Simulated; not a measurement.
# Pt(100) / 2 layers LiF / Pt(100): current against voltage, part 2 of 2

How much leaks through the barrier in Pt(100) / 2 layers LiF / Pt(100)?

unnamed code; plane-wave DFT, PBE+D3(BJ), PAW files; relaxation of a short slab with its lowest layers held; PAW set soft_1 (the session's first sound run).

So far. Step 2 (Relaxing the junction's middle): The largest force component on a free atom ends at 0.024 eV/Å, under the tolerance of 0.03, after 5 steps.

## 3. Under bias

Bulk layers are now laid under and over the relaxed middle, so that the leads repeat exactly. The density is solved on a 7×7 mesh with one point along the slab's normal, since vacuum closes the cell; the transmission takes a finer 20×20 mesh, because tunnelling weighs small parts of the zone. The current is taken at 300 K, and the energy step of 0.036 eV resolves that Fermi function; the density is filled with the wider smearing of 0.1 eV, which the coarser mesh needs. The outer part of each lead acts as a reservoir.

This step: plane-wave DFT, PBE, PAW files; density and current solved under bias between two reservoirs (Landauer), middle relaxed in a short slab, bulk layers laid on; PAW set soft_1.

System of this step: Pt(100) / 2 layers LiF / Pt(100). The cell holds 29 atoms: 25 Pt, 2 F and 2 Li. Cell: a = 2.773 Å, b = 2.773 Å, c = 66.585 Å, α = 90.0°, β = 90.0°, γ = 90.0°. It derives from LiF and Pt. Regions: left lead, 13 atoms (13 Pt); barrier, 4 atoms (2 F and 2 Li); right lead, 12 atoms (12 Pt). Vacuum lies along c.

Input file input.yaml:

```yaml
crystal:
  lattice:
    - [2.7731313745, 0.0, 0.0]
    - [0.0, 2.7731313745, 0.0]
    - [0.0, 0.0, 66.5845096445]
  atoms:
    - { symbol: Pt, position: [0.0, 0.0, 0.105129557] }
    - { symbol: Pt, position: [0.5, 0.5, 0.1345793496] }
    - { symbol: Pt, position: [0.0, 0.0, 0.1640291422] }
    - { symbol: Pt, position: [0.5, 0.5, 0.1934789348] }
    - { symbol: Pt, position: [0.0, 0.0, 0.2229287274] }
    - { symbol: Pt, position: [0.5, 0.5, 0.25237852] }
    - { symbol: Pt, position: [0.0, 0.0, 0.2818283126] }
    - { symbol: Pt, position: [0.5, 0.5, 0.3112781052] }
    - { symbol: Pt, position: [0.0, 0.0, 0.3407278978] }
    - { symbol: Pt, position: [0.5, 0.5, 0.3701776905] }
    - { symbol: Pt, position: [0.0, 0.0, 0.3996274831] }
    - { symbol: Pt, position: [0.5, 0.5, 0.4290476538] }
    - { symbol: Pt, position: [0.0, 0.0, 0.4584136261] }
    - { symbol: F, position: [0.0, 0.0, 0.4993963399] }
    - { symbol: Li, position: [0.5, 0.5, 0.498966116] }
    - { symbol: F, position: [0.5, 0.5, 0.5298563149] }
    - { symbol: Li, position: [0.0, 0.0, 0.530218684] }
    - { symbol: Pt, position: [0.5, 0.5, 0.5709915701] }
    - { symbol: Pt, position: [0.0, 0.0, 0.6003725169] }
    - { symbol: Pt, position: [0.5, 0.5, 0.6298223095] }
    - { symbol: Pt, position: [0.0, 0.0, 0.6592721022] }
    - { symbol: Pt, position: [0.5, 0.5, 0.6887218948] }
    - { symbol: Pt, position: [0.0, 0.0, 0.7181716874] }
    - { symbol: Pt, position: [0.5, 0.5, 0.74762148] }
    - { symbol: Pt, position: [0.0, 0.0, 0.7770712726] }
    - { symbol: Pt, position: [0.5, 0.5, 0.8065210652] }
    - { symbol: Pt, position: [0.0, 0.0, 0.8359708578] }
    - { symbol: Pt, position: [0.5, 0.5, 0.8654206504] }
    - { symbol: Pt, position: [0.0, 0.0, 0.894870443] }
kpoints:
  mp_grid: { grid: [7, 7, 1] }
hamiltonian:
  xc: pbe
  pseudopotentials: { kind: paw, paw: { folder: soft_1 } }
scf:
  occupations: { method: fermi_dirac, width: 0.1 }
  max_iter: 80
output:
  current_voltage:
    leads: [[4, 6], [23, 25]]
    bias: [0.25, 0.5, 1.0]
    kmesh: [20, 20]
    de: 0.036
    electrode_ends: [12, 17]
  write_potential: true
  write_density: true
  volumetric_format: npy
  elf: true
```

Launch:

```sh
> dft run input.yaml --threads 4 --pin off --max-ram 15360MiB --backend cpu --events-out ev --progress --plain --runs-dir out
```

Numbers of over 12 decimals in the logs are rounded to 6 here.

The log of the run:

```text
[...]
Crystal: 29 atoms, lattice volume = 512.052 Å³
Basis set: ecut = 420 eV, 10187 PW (Γ)
Bands: 282, of which v1, the nominal top of the filled ones, is band 235 counted from 1 (234 counted from 0)
Symmetry: 8 space group operations
[...]
k-points: 10 of 49
[...]
SCF iter   1: F=—  HF=-315159.033439 eV  |F-HF|=—  |Δ(HF+E_count)|=         —  Δρ=8.59e-2  dr2=1.91e2  ethr=3.10e-3  ⟨swp⟩=6.1  Hψ=10476  notcnv=0  defer=69
[...]
SCF iter  14: F=-315146.581769 eV  HF=-315146.581769 eV  |F-HF|=4.22e-8  |Δ(HF+E_count)|=   1.30e-8  Δρ=1.68e-6  dr2=4.70e-8  ethr=2.13e-11  ⟨swp⟩=13.5  Hψ=11082  notcnv=0
SCF 1 converged in 14 iterations: F = -315146.581769 eV  dr2 = 4.70e-8
[...]
bias +0 V, iteration  1: dr2 2.66e-1 eV, mean Fermi level 16.3889 eV
bias +0 V, iteration  2: dr2 8.04e-3 eV, mean Fermi level 16.3872 eV
bias +0 V, iteration  3: dr2 4.42e-3 eV, mean Fermi level 16.3901 eV
bias +0 V, iteration  4: dr2 3.54e-4 eV, mean Fermi level 16.3899 eV
bias +0 V, iteration  5: dr2 7.89e-5 eV, mean Fermi level 16.3906 eV
bias +0 V, iteration  6: dr2 1.19e-5 eV, mean Fermi level 16.3902 eV
bias +0 V, iteration  7: dr2 3.59e-6 eV, mean Fermi level 16.3903 eV
bias +0 V, iteration  8: dr2 4.50e-7 eV, mean Fermi level 16.3902 eV
bias +0 V, iteration  9: dr2 7.28e-8 eV, mean Fermi level 16.3902 eV
bias +0.25 V, iteration  1: dr2 7.01e2 eV, mean Fermi level 16.3921 eV
bias +0.25 V, iteration  2: dr2 9.30e1 eV, mean Fermi level 16.3884 eV
bias +0.25 V, iteration  3: dr2 6.36e-1 eV, mean Fermi level 16.3860 eV
bias +0.25 V, iteration  4: dr2 9.35e-4 eV, mean Fermi level 16.3865 eV
bias +0.25 V, iteration  5: dr2 1.39e-4 eV, mean Fermi level 16.3865 eV
bias +0.25 V, iteration  6: dr2 8.31e-5 eV, mean Fermi level 16.3864 eV
bias +0.25 V, iteration  7: dr2 1.13e-5 eV, mean Fermi level 16.3865 eV
bias +0.25 V, iteration  8: dr2 8.53e-7 eV, mean Fermi level 16.3865 eV
bias +0.25 V, iteration  9: dr2 1.92e-7 eV, mean Fermi level 16.3865 eV
bias +0.25 V, iteration 10: dr2 2.51e-8 eV, mean Fermi level 16.3865 eV
bias +0.5 V, iteration  1: dr2 1.78e-5 eV, mean Fermi level 16.3830 eV
bias +0.5 V, iteration  2: dr2 2.00e-5 eV, mean Fermi level 16.3825 eV
bias +0.5 V, iteration  3: dr2 6.01e-7 eV, mean Fermi level 16.3827 eV
bias +0.5 V, iteration  4: dr2 1.72e-6 eV, mean Fermi level 16.3826 eV
bias +0.5 V, iteration  5: dr2 5.20e-8 eV, mean Fermi level 16.3827 eV
bias +1 V, iteration  1: dr2 1.03e-3 eV, mean Fermi level 16.3756 eV
bias +1 V, iteration  2: dr2 3.33e-4 eV, mean Fermi level 16.3749 eV
bias +1 V, iteration  3: dr2 5.94e-5 eV, mean Fermi level 16.3755 eV
bias +1 V, iteration  4: dr2 2.54e-5 eV, mean Fermi level 16.3753 eV
bias +1 V, iteration  5: dr2 3.81e-6 eV, mean Fermi level 16.3754 eV
bias +1 V, iteration  6: dr2 1.04e-6 eV, mean Fermi level 16.3754 eV
bias +1 V, iteration  7: dr2 1.32e-7 eV, mean Fermi level 16.3754 eV
bias +1 V, iteration  8: dr2 8.53e-8 eV, mean Fermi level 16.3754 eV
transmission: 311 of 3102 steps passed
transmission: 625 of 3102 steps passed
[...]
transmission: 3102 of 3102 steps passed
[...]
SCF converged after 14 iterations
Free energy (F): -315146.581769 eV
[...]
Internal energy: -315145.159443 eV  (E = F + TS)
E sigma→0 (E₀):  -315145.870606 eV
Entropy (-TS):   -1.422326 eV (-49.046 meV/atom)
Fermi energy:    16.383099 eV
[...]
--- Band table (eV; the first three rows and the last of 10) ---
  k-point 0: bands = [... 231 lower, 15.9220, 15.9220, 15.9447, 16.0011, 16.1287, 16.1327, 16.1656, 16.2625, ... 43 higher]
  k-point 1: bands = [... 231 lower, 15.6524, 15.6816, 15.7685, 15.8272, 15.9148, 15.9846, 16.0359, 16.1077, ... 43 higher]
  k-point 2: bands = [... 231 lower, 15.7251, 15.8913, 16.0116, 16.0492, 16.0857, 16.1227, 16.1676, 16.2698, ... 43 higher]
  k-point 9: bands = [... 231 lower, 16.9645, 16.9654, 17.0092, 17.0107, 17.3240, 17.3674, 18.1781, 18.2925, ... 43 higher]
--- Current–voltage curve ---
  leads      : [4, 6] from 7.00 to 30.52 and [23, 25] from 38.02 to 59.58 Å, reservoirs outside 21.97 and 45.86
  electrodes : end at 30.52 and 38.02 Å
  density    : 308 bands, filled at a thermal energy of 1.000e-1 eV; current at 300 K
  bias (V)   current (A)   every other point   every other energy   edges, levels   drop (V)   electrons moved   misfit (meV)   iterations
        +0      0.0000e0            0.0000e0             0.0000e0        0.0000e0     +0.000            0.00e0           54.2   9
     +0.25     7.0104e-8           6.9511e-8            7.0476e-8       3.0761e-9     +0.250           2.14e-3           54.0   10
      +0.5     1.4527e-7           1.5410e-7            1.4480e-7       3.3004e-9     +0.499           4.24e-3           53.8   5
        +1     2.8732e-7           2.7459e-7            2.8657e-7       7.7300e-9     +0.998           8.38e-3           53.6   8
  At 0 V the conductance is 2.9531e-7 S, 3.8400e12 S/m².
```

It took 23 min on 4 threads of Arm Neoverse V2, shared host; peak memory 4.1 GiB; 63 min of CPU time.

The column dr2 measures how far the density is from self-consistency, as an energy; F and HF (Harris–Foulkes) agree once it is small.

This step gave:

| Property | Result |
| --- | --- |
| free energy | -315146.5818 eV |
| energy at zero smearing | -315145.8706 eV |
| Fermi energy | 16.38 eV |
| conductance at 0 V | 3.84e12 S/m² |
| conductance at 0 V per cell | 0.003811 G₀ |
| current at 0.25 V | 7.01e-8 A |
| voltage drop at 0.25 V | 0.2496 V |
| current at 0.5 V | 1.45e-7 A |
| voltage drop at 0.5 V | 0.4992 V |
| current at 1 V | 2.87e-7 A |
| voltage drop at 1 V | 0.9980 V |
| cell area | 7.690 Å² |
| I/V at the lowest positive bias, per cell | 0.003619 G₀ |

Cell area 7.690 Å². The current through one cell, I by bias:

| bias (V) | current through one cell, I (nA) |
| --- | --- |
| 0.000 | 0 |
| 0.250 | 70.1 |
| 0.500 | 145 |
| 1.000 | 287 |

Curves for up to five of the biases; the window between the two Fermi levels is ±V/2. Transmission per spin, zone mean against energy, zero at the mean Fermi level; read off at these points:

| energy (eV) | 0 V | 0.25 V | 0.5 V | 1 V |
| --- | --- | --- | --- | --- |
| -0.792 | - | - | - | 0.00820 |
| -0.720 | - | - | - | 0.00675 |
| -0.648 | - | - | - | 0.00596 |
| -0.612 | - | - | - | 0.00652 |
| -0.540 | - | - | 0.00634 | 0.00578 |
| -0.468 | - | - | 0.00601 | 0.00802 |
| -0.396 | - | 0.00585 | 0.00554 | 0.00453 |
| -0.360 | - | 0.00571 | 0.00581 | 0.00460 |
| -0.288 | 0.0216 | 0.00392 | 0.00408 | 0.00417 |
| -0.216 | 0.00439 | 0.00613 | 0.00437 | 0.00429 |
| -0.144 | 0.00393 | 0.00440 | 0.00379 | 0.00416 |
| -0.108 | 0.00595 | 0.00427 | 0.00408 | 0.00359 |
| -0.036 | 0.00310 | 0.00362 | 0.00412 | 0.00333 |
| 0.000 | 0.00377 | 0.00373 | 0.00413 | 0.00323 |
| 0.036 | 0.00392 | 0.00486 | 0.00353 | 0.00326 |
| 0.108 | 0.00356 | 0.00322 | 0.00321 | 0.00288 |
| 0.144 | 0.00341 | 0.00332 | 0.00362 | 0.00306 |
| 0.216 | 0.00318 | 0.00318 | 0.00256 | 0.00325 |
| 0.288 | 0.00316 | 0.00265 | 0.00270 | 0.00297 |
| 0.360 | - | 0.00264 | 0.00250 | 0.00292 |
| 0.396 | - | 0.00234 | 0.00238 | 0.00343 |
| 0.468 | - | - | 0.00224 | 0.00257 |
| 0.540 | - | - | 0.00213 | 0.00233 |
| 0.612 | - | - | - | 0.00213 |
| 0.648 | - | - | - | 0.00206 |
| 0.720 | - | - | - | 0.00196 |
| 0.792 | - | - | - | 0.00187 |

The open channels of the leads at 0 V, zone mean by energy, zero at the Fermi level:

| energy (eV) | channels left | channels right |
| --- | --- | --- |
| -0.288 | 2.34 | 2.32 |
| -0.252 | 2.35 | 2.34 |
| -0.216 | 2.43 | 2.44 |
| -0.180 | 2.44 | 2.44 |
| -0.144 | 2.34 | 2.34 |
| -0.108 | 2.32 | 2.31 |
| -0.072 | 2.26 | 2.26 |
| -0.036 | 2.02 | 2.03 |
| 0.000 | 1.90 | 1.92 |
| 0.036 | 1.81 | 1.81 |
| 0.072 | 1.67 | 1.71 |
| 0.108 | 1.58 | 1.61 |
| 0.144 | 1.49 | 1.49 |
| 0.180 | 1.35 | 1.37 |
| 0.216 | 1.34 | 1.34 |
| 0.252 | 1.31 | 1.30 |
| 0.288 | 1.16 | 1.18 |

The Hartree potential energy less that at 0 V, planar mean by z:

| z (Å) | 0.25 V (eV) | 0.5 V (eV) | 1 V (eV) |
| --- | --- | --- | --- |
| 0.0 | -0.00331 | -0.00571 | -0.0114 |
| 2.5 | 0.0535 | 0.107 | 0.216 |
| 5.0 | 0.108 | 0.217 | 0.434 |
| 7.5 | 0.121 | 0.242 | 0.484 |
| 10.0 | 0.121 | 0.243 | 0.485 |
| 12.5 | 0.121 | 0.242 | 0.485 |
| 15.0 | 0.121 | 0.242 | 0.485 |
| 17.5 | 0.121 | 0.242 | 0.484 |
| 20.0 | 0.121 | 0.241 | 0.483 |
| 22.5 | 0.121 | 0.242 | 0.485 |
| 25.0 | 0.121 | 0.242 | 0.485 |
| 27.5 | 0.121 | 0.242 | 0.484 |
| 30.0 | 0.121 | 0.241 | 0.481 |
| 32.5 | 0.0739 | 0.147 | 0.292 |
| 35.0 | -0.0432 | -0.0872 | -0.177 |
| 37.5 | -0.129 | -0.259 | -0.517 |
| 40.0 | -0.129 | -0.257 | -0.514 |
| 42.5 | -0.129 | -0.258 | -0.515 |
| 45.0 | -0.128 | -0.257 | -0.513 |
| 47.5 | -0.129 | -0.258 | -0.515 |
| 50.0 | -0.129 | -0.257 | -0.514 |
| 52.5 | -0.129 | -0.258 | -0.515 |
| 55.0 | -0.129 | -0.257 | -0.515 |
| 57.5 | -0.129 | -0.258 | -0.514 |
| 60.0 | -0.129 | -0.258 | -0.516 |
| 62.5 | -0.0960 | -0.191 | -0.382 |
| 65.0 | -0.0393 | -0.0775 | -0.155 |

ELF in the ca plane at fractional y = 0.000, with atoms of Pt and F and Li within 0.2 Å of it. It is the smooth field of the valence electrons, not physical close to the nuclei.

Values in units of 1e-1, 5 rows by 16 columns, each cell a mean:
```
2.0 4.9 5.1 2.1 7.4 5.6 3.4 1.5 1.4 1.8 3.4 5.5 3.3 1.7 3.6 5.5
2.4 2.9 3.3 1.2 4.3 2.3 0.2 0.2 1.9 2.6 2.4 3.4 2.5 2.4 2.6 3.5
2.6 2.4 3.0 1.0 1.1 0.5 0.3 0.3 2.1 2.9 2.4 2.7 2.5 2.6 2.5 2.7
2.2 3.6 4.0 1.5 6.3 3.8 0.5 0.3 1.7 2.3 2.7 4.3 2.7 2.2 2.8 4.4
1.9 5.2 5.4 2.3 7.0 6.0 5.2 2.6 1.2 1.6 3.7 5.8 3.6 1.5 4.0 5.8
```
Columns run along c (16.0 Å, from fractional 0.43 to 0.67 of the cell), rows up along a (2.8 Å). Atoms in or near the plane, at fractional coordinates: Pt at (0.46, 0.00), F at (0.50, 0.00), Li at (0.53, 0.00), Pt at (0.60, 0.00), Pt at (0.66, 0.00).

Valence density in the ca plane at fractional y = 0.000, with atoms of Pt and F and Li within 0.2 Å of it. It is the smooth field of the valence electrons, not physical close to the nuclei.

Ten even steps from '0' (0 e/Å³) to '9' (13 e/Å³), each cell a mean:
```
00367410000014773000036300023000000000047630
00133100000001331000011000000000000000013310
00000000000000000000000000000000000000000000
00000000000000000000000000000000000000000000
00000000000000000000000000000000000000000000
00012100000001110000000000000000000000012100
00255300000003552000024200011000000000035520
00478510000015884000059400045000000000158840
```
Columns run along c (16.0 Å, from fractional 0.38 to 0.62 of the cell), rows up along a (2.8 Å). Atoms in or near the plane, at fractional coordinates: Pt at (0.40, 0.00), Pt at (0.46, 0.00), F at (0.50, 0.00), Li at (0.53, 0.00), Pt at (0.60, 0.00).

Electrostatic potential energy in the ca plane at fractional y = 0.000, with atoms of Pt and F and Li within 0.2 Å of it. With pseudopotentials it is smooth inside the atoms' cores, unlike the true potential.

Values in eV, 5 rows by 16 columns, each cell a mean:
```
 17  16 -35 -25  18  15 -39 -19  18 -14  14  -5  14  20  19 -12
 17  17   3   7  17  17   1   9  20  18  19  16  19  19  17  11
 16  17  14  15  16  17  14  17  20  19  20  19  20  19  16  16
 17  17 -11  -5  17  17 -14   0  20  10  19  11  18  20  18   4
 17  16 -41 -31  18  14 -44 -25  17 -23  11 -13  12  20  19 -17
```
Columns run along c (16.0 Å, from fractional 0.36 to 0.60 of the cell; values clipped at the 3rd and 97th percentile), rows up along a (2.8 Å). Atoms in or near the plane, at fractional coordinates: Pt at (0.40, 0.00), Pt at (0.46, 0.00), F at (0.50, 0.00), Li at (0.53, 0.00).

The biased cycles converged, and the potential of a lead differs from one period to the next by at most 54 meV, more than the few hundredths of an eV wanted.

By hand: at 1 V the transmission averages 0.00370 per spin between −V/2 and V/2, so I ≈ G0 T V = 7.748×10⁻⁵ S × 0.00370 × 1 V = 2.9e-7 A, against 2.9e-7 A from the program's sum.

## 4. Differences of the sweep

This step: plane-wave DFT, PBE, PAW files; density and current solved under bias between two reservoirs (Landauer), differences of the sweep; PAW set soft_1.

The dI/dV by differences by bias:

| bias (V) | dI/dV by differences (G0 a cell) |
| --- | --- |
| 0.125 | 0.00362 |
| 0.375 | 0.00388 |
| 0.750 | 0.00367 |

## 5. Summary of results

| Property | Result |
| --- | --- |
| conductance at 0 V | 3.8e12 S/m² |
| current density at 0.25 V | 9.12e11 A/m² |
| current density at 0.5 V | 1.89e12 A/m² |
| current density at 1 V | 3.74e12 A/m² |
| voltage drop at 1 V | 0.998 V |

**Reading.** The junction passes 3.7e12 A/m² at 1 V and has a conductance of 3.8e12 S/m² at 0 V. With 0.0038 G0 per surface cell the junction is in the tunnelling regime. 99.8 % of the bias falls between the cuts in the two leads at 1 V, the rest at the reservoirs. I/V changes by a factor of 1.0 from 0.25 to 1 V: the curve is close to ohmic. The leads' potential fails to repeat by up to 54 meV, more than the few hundredths of an eV wanted. On every other k-point the current differs by up to 6.1 % (at 0.5 V), a sign, though no proof, that the mesh serves. A semilocal functional makes the barrier's gap too small, which is expected to leave the current too high. Spin-orbit coupling is left out, which matters for Pt. The LiF is strained by -2.6 % in plane.

[Logs are printed without paths, hosts, clocks, repeated set-up lines and the standing remarks that a program may print on its own settings, such as how far it seeks lower states.]

[Hosts, paths, dates, database ids (printed as entryN), source tags and the programs' standing remarks are cut or masked in the printed files.]
